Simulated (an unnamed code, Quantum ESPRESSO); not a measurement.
# Charging Hf(0001), 4 layers, part 3 of 6

How does the Fermi level of Hf(0001), 4 layers move as charge is added against a counter-electrode?

Quantum ESPRESSO 7.5; plane-wave DFT, PBE, GBRV ultrasoft pseudopotentials; geometry by the unnamed code with PAW datasets.

So far. Step 3 (Self-consistent run: charge -0.0266 e): Inside the slab this potential holds the local part of the pseudopotentials, which can be repulsive at the nuclei; only its value in the vacuum has a meaning of its own. Step 3 (Self-consistent run: charge -0.0266 e): Gauss's law asks for a slope of 180.95 q/A = -0.543 eV/Å in the gap; the run gives -0.525.

### 4. Ground state: charge -0.0133 e

The charge is stepped; where the run before has converged, its density is the start.

Input file q1.in:

```
&control
  prefix = 'q1'
  outdir = './out'
  pseudo_dir = './pseudo'
  calculation = 'scf'
  tprnfor = .true.
/
&system
  ibrav = 0
  nat = 4
  ntyp = 1
  ecutwfc = 40
  ecutrho = 200
  occupations = 'smearing'
  smearing = 'mv'
  degauss = 0.02
  assume_isolated = 'esm'
  esm_bc = 'bc3'
  tot_charge = -0.0133
/
&electrons
  conv_thr = 1e-08
  mixing_beta = 0.4
  electron_maxstep = 120
  mixing_mode = 'local-TF'
  startingpot = 'file'
/
ATOMIC_SPECIES
  Hf  178.4900  hf_pbe_v1.uspp.F.UPF
CELL_PARAMETERS angstrom
  3.19999999999411 0.00000000000000 0.00000000000000
  1.59999999999705 2.77128129210510 0.00000000000000
  0.00000000000000 0.00000000000000 22.59360000000000
ATOMIC_POSITIONS crystal
  Hf  0.666666666667 0.666666666667 -0.056440059061
  Hf  0.000000000000 0.000000000000 0.055591666739
  Hf  0.666666666667 0.666666666667 0.172429116563
  Hf  -0.000000000000 -0.000000000000 0.277741666596
K_POINTS automatic
  12 12 1 0 0 0
```

Started as:

```bash
$ cp -r out/q0.save out/q1.save
$ OMP_NUM_THREADS=1 mpirun -n 4 pw.x -nk 4 -in q1.in > q1.out
```

Log:

```text
[banner, memory and clock lines left out]
Program PWSCF v.7.5 starts
[...]
Message from routine setup:
[...]
number of electrons       =        48.01
     number of Kohn-Sham states=           29
     kinetic-energy cutoff     =      40.0000  Ry
     charge density cutoff     =     200.0000  Ry
[...]
number of k points=    19  Marzari-Vanderbilt smearing, width (Ry)=  0.0200
[...]
Dense  grid:    64627 G-vectors     FFT dimensions: (  27,  27, 200)
[...]
The initial density is read from file :
[...]
negative rho (up, down):  4.437E-01 0.000E+00
     Starting wfcs are   52 randomized atomic wfcs
[...]
negative rho (up, down):  4.443E-01 0.000E+00
[...]
estimated scf accuracy    <       3.66680025 Ry
[...]
negative rho (up, down):  4.441E-01 0.000E+00
[...]
estimated scf accuracy    <       0.22001831 Ry
[...]
negative rho (up, down):  4.442E-01 0.000E+00
[...]
estimated scf accuracy    <       0.09442589 Ry
[...]
negative rho (up, down):  4.440E-01 0.000E+00
[...]
estimated scf accuracy    <       0.03399823 Ry
[...]
negative rho (up, down):  4.440E-01 0.000E+00
[...]
estimated scf accuracy    <       0.00701129 Ry
[...]
negative rho (up, down):  4.440E-01 0.000E+00
[...]
estimated scf accuracy    <       0.02068685 Ry
[...]
negative rho (up, down):  4.439E-01 0.000E+00
[...]
estimated scf accuracy    <       0.00962103 Ry
[...]
negative rho (up, down):  4.437E-01 0.000E+00
[...]
estimated scf accuracy    <       0.00441493 Ry
[...]
negative rho (up, down):  4.437E-01 0.000E+00
[...]
estimated scf accuracy    <       0.00617775 Ry
[...]
negative rho (up, down):  4.438E-01 0.000E+00
[...]
estimated scf accuracy    <       0.00101603 Ry
[...]
negative rho (up, down):  4.438E-01 0.000E+00
[...]
estimated scf accuracy    <       0.00060081 Ry
[...]
negative rho (up, down):  4.438E-01 0.000E+00
[...]
estimated scf accuracy    <       0.00047170 Ry
[...]
negative rho (up, down):  4.438E-01 0.000E+00
[...]
estimated scf accuracy    <       0.00126008 Ry
[...]
negative rho (up, down):  4.438E-01 0.000E+00
[...]
estimated scf accuracy    <       0.00034994 Ry
[...]
negative rho (up, down):  4.437E-01 0.000E+00
[...]
estimated scf accuracy    <       0.00056163 Ry
[...]
negative rho (up, down):  4.438E-01 0.000E+00
[...]
estimated scf accuracy    <       0.00029011 Ry
[...]
negative rho (up, down):  4.438E-01 0.000E+00
[...]
estimated scf accuracy    <       0.00162882 Ry
[...]
negative rho (up, down):  4.438E-01 0.000E+00
[...]
estimated scf accuracy    <       0.00026182 Ry
[...]
negative rho (up, down):  4.438E-01 0.000E+00
[...]
estimated scf accuracy    <       0.00027622 Ry
[...]
negative rho (up, down):  4.438E-01 0.000E+00
[...]
estimated scf accuracy    <       0.00027432 Ry
[...]
negative rho (up, down):  4.437E-01 0.000E+00
[...]
estimated scf accuracy    <       0.00001837 Ry
[...]
negative rho (up, down):  4.437E-01 0.000E+00
[...]
estimated scf accuracy    <       0.00014449 Ry
[...]
negative rho (up, down):  4.438E-01 0.000E+00
[...]
estimated scf accuracy    <       0.00009901 Ry
[...]
negative rho (up, down):  4.437E-01 0.000E+00
[...]
estimated scf accuracy    <       0.00001689 Ry
[...]
negative rho (up, down):  4.437E-01 0.000E+00
[...]
estimated scf accuracy    <       0.00000528 Ry
[...]
negative rho (up, down):  4.438E-01 0.000E+00
[...]
estimated scf accuracy    <       0.00000603 Ry
[...]
negative rho (up, down):  4.438E-01 0.000E+00
[...]
estimated scf accuracy    <       0.00000862 Ry
[...]
negative rho (up, down):  4.438E-01 0.000E+00
[...]
estimated scf accuracy    <       0.00000270 Ry
[...]
negative rho (up, down):  4.438E-01 0.000E+00
[...]
estimated scf accuracy    <       0.00000972 Ry
[...]
negative rho (up, down):  4.438E-01 0.000E+00
[...]
estimated scf accuracy    <       0.00000265 Ry
[...]
negative rho (up, down):  4.438E-01 0.000E+00
[...]
estimated scf accuracy    <       0.00000153 Ry
[...]
negative rho (up, down):  4.438E-01 0.000E+00
[...]
estimated scf accuracy    <       0.00000065 Ry
[...]
negative rho (up, down):  4.438E-01 0.000E+00
[...]
estimated scf accuracy    <       0.00000026 Ry
[...]
negative rho (up, down):  4.438E-01 0.000E+00
[...]
estimated scf accuracy    <       0.00000039 Ry
[...]
negative rho (up, down):  4.438E-01 0.000E+00
[...]
estimated scf accuracy    <       0.00000049 Ry
[...]
negative rho (up, down):  4.438E-01 0.000E+00
[...]
estimated scf accuracy    <       0.00000009 Ry
[...]
negative rho (up, down):  4.438E-01 0.000E+00
[...]
estimated scf accuracy    <       0.00000005 Ry
[...]
negative rho (up, down):  4.438E-01 0.000E+00
[...]
estimated scf accuracy    <       0.00000006 Ry
[...]
negative rho (up, down):  4.438E-01 0.000E+00
[...]
estimated scf accuracy    <       0.00000013 Ry
[...]
negative rho (up, down):  4.438E-01 0.000E+00
[...]
estimated scf accuracy    <       0.00000005 Ry
[...]
negative rho (up, down):  4.438E-01 0.000E+00
[...]
estimated scf accuracy    <       0.00000002 Ry
[...]
negative rho (up, down):  4.438E-01 0.000E+00
[...]
the Fermi energy is    -3.6954 ev
!    total energy              =    -635.72438932 Ry
     estimated scf accuracy    <          6.0E-09 Ry
     smearing contrib. (-TS)   =      -0.00252822 Ry
     internal energy E=F+TS    =    -635.72186111 Ry
[...]
one-electron contribution =  -24632.71680531 Ry
     hartree contribution      =   12300.85981743 Ry
     xc contribution           =    -302.65450273 Ry
     ewald contribution        =   11998.78962950 Ry
     convergence has been achieved in  42 iterations
     negative rho (up, down):  4.438E-01 0.000E+00
[...]
Total force =     0.037849     Total SCF correction =     0.000571
[...]
```

This step gave:

| Item | Value |
| --- | --- |
| Fermi energy | -3.695 eV |
| slope of the potential below | -0.005339 eV/Å |
| vacuum line at the lower end of the cell, over the Fermi level | 4.500 eV |
| slope of the potential above | -0.2580 eV/Å |
| vacuum line at the upper end of the cell, over the Fermi level | 3.699 eV |

The electrode's potential over the Fermi level goes from 3.023 to 3.699 eV, the far face's from 4.513 to 4.500 eV.

### 5. SCF with pw.x

q2.in, as its differences from the input of step 4:

```diff
@@ -1,3 +1,3 @@
 &control
-  prefix = 'q1'
+  prefix = 'q2'
   outdir = './out'
@@ -18,3 +18,3 @@
   esm_bc = 'bc3'
-  tot_charge = -0.0133
+  tot_charge = 0.0
 /
```

Started as:

```bash
$ cp -r out/q1.save out/q2.save
$ OMP_NUM_THREADS=1 mpirun -n 4 pw.x -nk 4 -in q2.in > q2.out
```

Log:

```text
[banner, memory and clock lines left out]
Program PWSCF v.7.5 starts
[...]
Message from routine setup:
[...]
number of electrons       =        48.00
     number of Kohn-Sham states=           29
     kinetic-energy cutoff     =      40.0000  Ry
     charge density cutoff     =     200.0000  Ry
[...]
number of k points=    19  Marzari-Vanderbilt smearing, width (Ry)=  0.0200
[...]
Dense  grid:    64627 G-vectors     FFT dimensions: (  27,  27, 200)
[...]
The initial density is read from file :
[...]
negative rho (up, down):  4.437E-01 0.000E+00
     Starting wfcs are   52 randomized atomic wfcs
[...]
negative rho (up, down):  4.443E-01 0.000E+00
[...]
estimated scf accuracy    <       3.61174192 Ry
[...]
negative rho (up, down):  4.440E-01 0.000E+00
[...]
estimated scf accuracy    <       0.19757119 Ry
[...]
negative rho (up, down):  4.441E-01 0.000E+00
[...]
estimated scf accuracy    <       0.08219017 Ry
[...]
negative rho (up, down):  4.440E-01 0.000E+00
[...]
estimated scf accuracy    <       0.03134754 Ry
[...]
negative rho (up, down):  4.440E-01 0.000E+00
[...]
estimated scf accuracy    <       0.00689327 Ry
[...]
negative rho (up, down):  4.440E-01 0.000E+00
[...]
estimated scf accuracy    <       0.01680959 Ry
[...]
negative rho (up, down):  4.439E-01 0.000E+00
[...]
estimated scf accuracy    <       0.00805024 Ry
[...]
negative rho (up, down):  4.437E-01 0.000E+00
[...]
estimated scf accuracy    <       0.00467419 Ry
[...]
negative rho (up, down):  4.437E-01 0.000E+00
[...]
estimated scf accuracy    <       0.00631856 Ry
[...]
negative rho (up, down):  4.438E-01 0.000E+00
[...]
estimated scf accuracy    <       0.00060539 Ry
[...]
negative rho (up, down):  4.437E-01 0.000E+00
[...]
estimated scf accuracy    <       0.00029701 Ry
[...]
negative rho (up, down):  4.438E-01 0.000E+00
[...]
estimated scf accuracy    <       0.00064723 Ry
[...]
negative rho (up, down):  4.437E-01 0.000E+00
[...]
estimated scf accuracy    <       0.00032799 Ry
[...]
negative rho (up, down):  4.438E-01 0.000E+00
[...]
estimated scf accuracy    <       0.00014443 Ry
[...]
negative rho (up, down):  4.438E-01 0.000E+00
[...]
estimated scf accuracy    <       0.00176974 Ry
[...]
negative rho (up, down):  4.438E-01 0.000E+00
[...]
estimated scf accuracy    <       0.00104465 Ry
[...]
negative rho (up, down):  4.438E-01 0.000E+00
[...]
estimated scf accuracy    <       0.00004373 Ry
[...]
negative rho (up, down):  4.438E-01 0.000E+00
[...]
estimated scf accuracy    <       0.00005523 Ry
[...]
negative rho (up, down):  4.437E-01 0.000E+00
[...]
estimated scf accuracy    <       0.00014561 Ry
[...]
negative rho (up, down):  4.438E-01 0.000E+00
[...]
estimated scf accuracy    <       0.00002495 Ry
[...]
negative rho (up, down):  4.438E-01 0.000E+00
[...]
estimated scf accuracy    <       0.00015176 Ry
[...]
negative rho (up, down):  4.438E-01 0.000E+00
[...]
estimated scf accuracy    <       0.00024746 Ry
[...]
negative rho (up, down):  4.438E-01 0.000E+00
[...]
estimated scf accuracy    <       0.00024433 Ry
[...]
negative rho (up, down):  4.438E-01 0.000E+00
[...]
estimated scf accuracy    <       0.00021992 Ry
[...]
negative rho (up, down):  4.438E-01 0.000E+00
[...]
estimated scf accuracy    <       0.00016174 Ry
[...]
negative rho (up, down):  4.438E-01 0.000E+00
[...]
estimated scf accuracy    <       0.00008624 Ry
[...]
negative rho (up, down):  4.437E-01 0.000E+00
[...]
estimated scf accuracy    <       0.00001260 Ry
[...]
negative rho (up, down):  4.438E-01 0.000E+00
[...]
estimated scf accuracy    <       0.00000162 Ry
[...]
negative rho (up, down):  4.438E-01 0.000E+00
[...]
estimated scf accuracy    <       0.00002580 Ry
[...]
negative rho (up, down):  4.438E-01 0.000E+00
[...]
estimated scf accuracy    <       0.00000405 Ry
[...]
negative rho (up, down):  4.438E-01 0.000E+00
[...]
estimated scf accuracy    <       0.00000023 Ry
[...]
negative rho (up, down):  4.438E-01 0.000E+00
[...]
estimated scf accuracy    <       0.00000056 Ry
[...]
negative rho (up, down):  4.438E-01 0.000E+00
[...]
estimated scf accuracy    <       0.00000020 Ry
[...]
negative rho (up, down):  4.438E-01 0.000E+00
[...]
estimated scf accuracy    <       0.00000001 Ry
[...]
negative rho (up, down):  4.438E-01 0.000E+00
[...]
estimated scf accuracy    <       0.00000013 Ry
[...]
negative rho (up, down):  4.438E-01 0.000E+00
[...]
estimated scf accuracy    <       0.00000007 Ry
[...]
negative rho (up, down):  4.438E-01 0.000E+00
[...]
estimated scf accuracy    <       0.00000002 Ry
[...]
negative rho (up, down):  4.438E-01 0.000E+00
[...]
the Fermi energy is    -4.3989 ev
!    total energy              =    -635.71829393 Ry
     estimated scf accuracy    <          1.7E-09 Ry
     smearing contrib. (-TS)   =      -0.00257786 Ry
     internal energy E=F+TS    =    -635.71571607 Ry
[...]
one-electron contribution =  -24630.21015097 Ry
     hartree contribution      =   12298.35573810 Ry
     xc contribution           =    -302.65093270 Ry
     ewald contribution        =   11998.78962950 Ry
     convergence has been achieved in  38 iterations
     negative rho (up, down):  4.438E-01 0.000E+00
[...]
Total force =     0.037883     Total SCF correction =     0.000218
[...]
```

This step gave:

- Fermi energy: -4.399 eV
- slope of the potential below: -0.003808 eV/Å
- vacuum line at the lower end of the cell, over the Fermi level: 4.480 eV
- slope of the potential above: 0.01031 eV/Å
- vacuum line at the upper end of the cell, over the Fermi level: 4.402 eV

The run needed 38 iterations to bring the estimated error under 1e-08 Ry.

The electrode's potential over the Fermi level goes from 3.699 to 4.402 eV, the far face's from 4.500 to 4.480 eV.

### 6. Self-consistent run: charge 0.0133 e

q3.in, as its differences from the input of step 5:

```diff
@@ -1,3 +1,3 @@
 &control
-  prefix = 'q2'
+  prefix = 'q3'
   outdir = './out'
@@ -18,3 +18,3 @@
   esm_bc = 'bc3'
-  tot_charge = 0.0
+  tot_charge = 0.0133
 /
```

Started as:

```bash
$ cp -r out/q2.save out/q3.save
$ OMP_NUM_THREADS=1 mpirun -n 4 pw.x -nk 4 -in q3.in > q3.out
```

Log:

```text
[banner, memory and clock lines left out]
Program PWSCF v.7.5 starts
[...]
Message from routine setup:
[...]
number of electrons       =        47.99
     number of Kohn-Sham states=           29
     kinetic-energy cutoff     =      40.0000  Ry
     charge density cutoff     =     200.0000  Ry
[...]
number of k points=    19  Marzari-Vanderbilt smearing, width (Ry)=  0.0200
[...]
Dense  grid:    64627 G-vectors     FFT dimensions: (  27,  27, 200)
[...]
The initial density is read from file :
[...]
negative rho (up, down):  4.436E-01 0.000E+00
     Starting wfcs are   52 randomized atomic wfcs
[...]
negative rho (up, down):  4.443E-01 0.000E+00
[...]
estimated scf accuracy    <       3.59651359 Ry
[...]
negative rho (up, down):  4.440E-01 0.000E+00
[...]
estimated scf accuracy    <       0.18270749 Ry
[...]
negative rho (up, down):  4.441E-01 0.000E+00
[...]
estimated scf accuracy    <       0.07515507 Ry
[...]
negative rho (up, down):  4.440E-01 0.000E+00
[...]
estimated scf accuracy    <       0.02626643 Ry
[...]
negative rho (up, down):  4.440E-01 0.000E+00
[...]
estimated scf accuracy    <       0.00761213 Ry
[...]
negative rho (up, down):  4.439E-01 0.000E+00
[...]
estimated scf accuracy    <       0.02067363 Ry
[...]
negative rho (up, down):  4.439E-01 0.000E+00
[...]
estimated scf accuracy    <       0.00889098 Ry
[...]
negative rho (up, down):  4.436E-01 0.000E+00
[...]
estimated scf accuracy    <       0.00595328 Ry
[...]
negative rho (up, down):  4.437E-01 0.000E+00
[...]
estimated scf accuracy    <       0.00236240 Ry
[...]
negative rho (up, down):  4.437E-01 0.000E+00
[...]
estimated scf accuracy    <       0.00029270 Ry
[...]
negative rho (up, down):  4.437E-01 0.000E+00
[...]
estimated scf accuracy    <       0.00059041 Ry
[...]
negative rho (up, down):  4.438E-01 0.000E+00
[...]
estimated scf accuracy    <       0.00080325 Ry
[...]
negative rho (up, down):  4.438E-01 0.000E+00
[...]
estimated scf accuracy    <       0.00137092 Ry
[...]
negative rho (up, down):  4.438E-01 0.000E+00
[...]
estimated scf accuracy    <       0.00136126 Ry
[...]
negative rho (up, down):  4.438E-01 0.000E+00
[...]
estimated scf accuracy    <       0.00165897 Ry
[...]
negative rho (up, down):  4.438E-01 0.000E+00
[...]
estimated scf accuracy    <       0.00201777 Ry
[...]
negative rho (up, down):  4.438E-01 0.000E+00
[...]
estimated scf accuracy    <       0.00125263 Ry
[...]
negative rho (up, down):  4.438E-01 0.000E+00
[...]
estimated scf accuracy    <       0.00092643 Ry
[...]
negative rho (up, down):  4.437E-01 0.000E+00
[...]
estimated scf accuracy    <       0.00059158 Ry
[...]
negative rho (up, down):  4.437E-01 0.000E+00
[...]
estimated scf accuracy    <       0.00000554 Ry
[...]
negative rho (up, down):  4.437E-01 0.000E+00
[...]
estimated scf accuracy    <       0.00004415 Ry
[...]
negative rho (up, down):  4.437E-01 0.000E+00
[...]
estimated scf accuracy    <       0.00002592 Ry
[...]
negative rho (up, down):  4.437E-01 0.000E+00
[...]
estimated scf accuracy    <       0.00000277 Ry
[...]
negative rho (up, down):  4.438E-01 0.000E+00
[...]
estimated scf accuracy    <       0.00000204 Ry
[...]
negative rho (up, down):  4.438E-01 0.000E+00
[...]
estimated scf accuracy    <       0.00000229 Ry
[...]
negative rho (up, down):  4.438E-01 0.000E+00
[...]
estimated scf accuracy    <       0.00000965 Ry
[...]
negative rho (up, down):  4.438E-01 0.000E+00
[...]
estimated scf accuracy    <       0.00000354 Ry
[...]
negative rho (up, down):  4.438E-01 0.000E+00
[...]
estimated scf accuracy    <       0.00000543 Ry
[...]
negative rho (up, down):  4.438E-01 0.000E+00
[...]
estimated scf accuracy    <       0.00000642 Ry
[...]
negative rho (up, down):  4.438E-01 0.000E+00
[...]
estimated scf accuracy    <       0.00000393 Ry
[...]
negative rho (up, down):  4.438E-01 0.000E+00
[...]
estimated scf accuracy    <       0.00000099 Ry
[...]
negative rho (up, down):  4.437E-01 0.000E+00
[...]
estimated scf accuracy    <       0.00000003 Ry
[...]
negative rho (up, down):  4.437E-01 0.000E+00
[...]
estimated scf accuracy    <       0.00000011 Ry
[...]
negative rho (up, down):  4.437E-01 0.000E+00
[...]
the Fermi energy is    -5.1290 ev
!    total energy              =    -635.71214528 Ry
     estimated scf accuracy    <          7.8E-09 Ry
     smearing contrib. (-TS)   =      -0.00262291 Ry
     internal energy E=F+TS    =    -635.70952238 Ry
[...]
one-electron contribution =  -24627.64778226 Ry
     hartree contribution      =   12295.79585228 Ry
     xc contribution           =    -302.64722191 Ry
     ewald contribution        =   11998.78962950 Ry
     convergence has been achieved in  34 iterations
     negative rho (up, down):  4.437E-01 0.000E+00
[...]
Total force =     0.038034     Total SCF correction =     0.000605
[...]
```

Read from the output:

```
Fermi energy                                                   : -5.129 eV
vacuum line at the lower end of the cell, over the Fermi level : 4.482 eV
slope of the potential above                                   : 0.2798 eV/Å
vacuum line at the upper end of the cell, over the Fermi level : 5.132 eV
```

The electrode's potential over the Fermi level goes from 4.402 to 5.132 eV, the far face's from 4.480 to 4.482 eV.

(Continued in part 4 of 6.)

[Logs are printed without paths, hosts, clocks, repeated set-up lines and the standing remarks that a program may print on its own settings, such as how far it seeks lower states.]

[Hosts, paths, dates, database ids (printed as entryN), source tags and the programs' standing remarks are cut or masked in the printed files.]

[Maps of the electrostatic potential energy from the unnamed code leave out the sawtooth potential of an applied field or a dipole correction, so their vacuum need not be flat; planar profiles and work functions include it.]
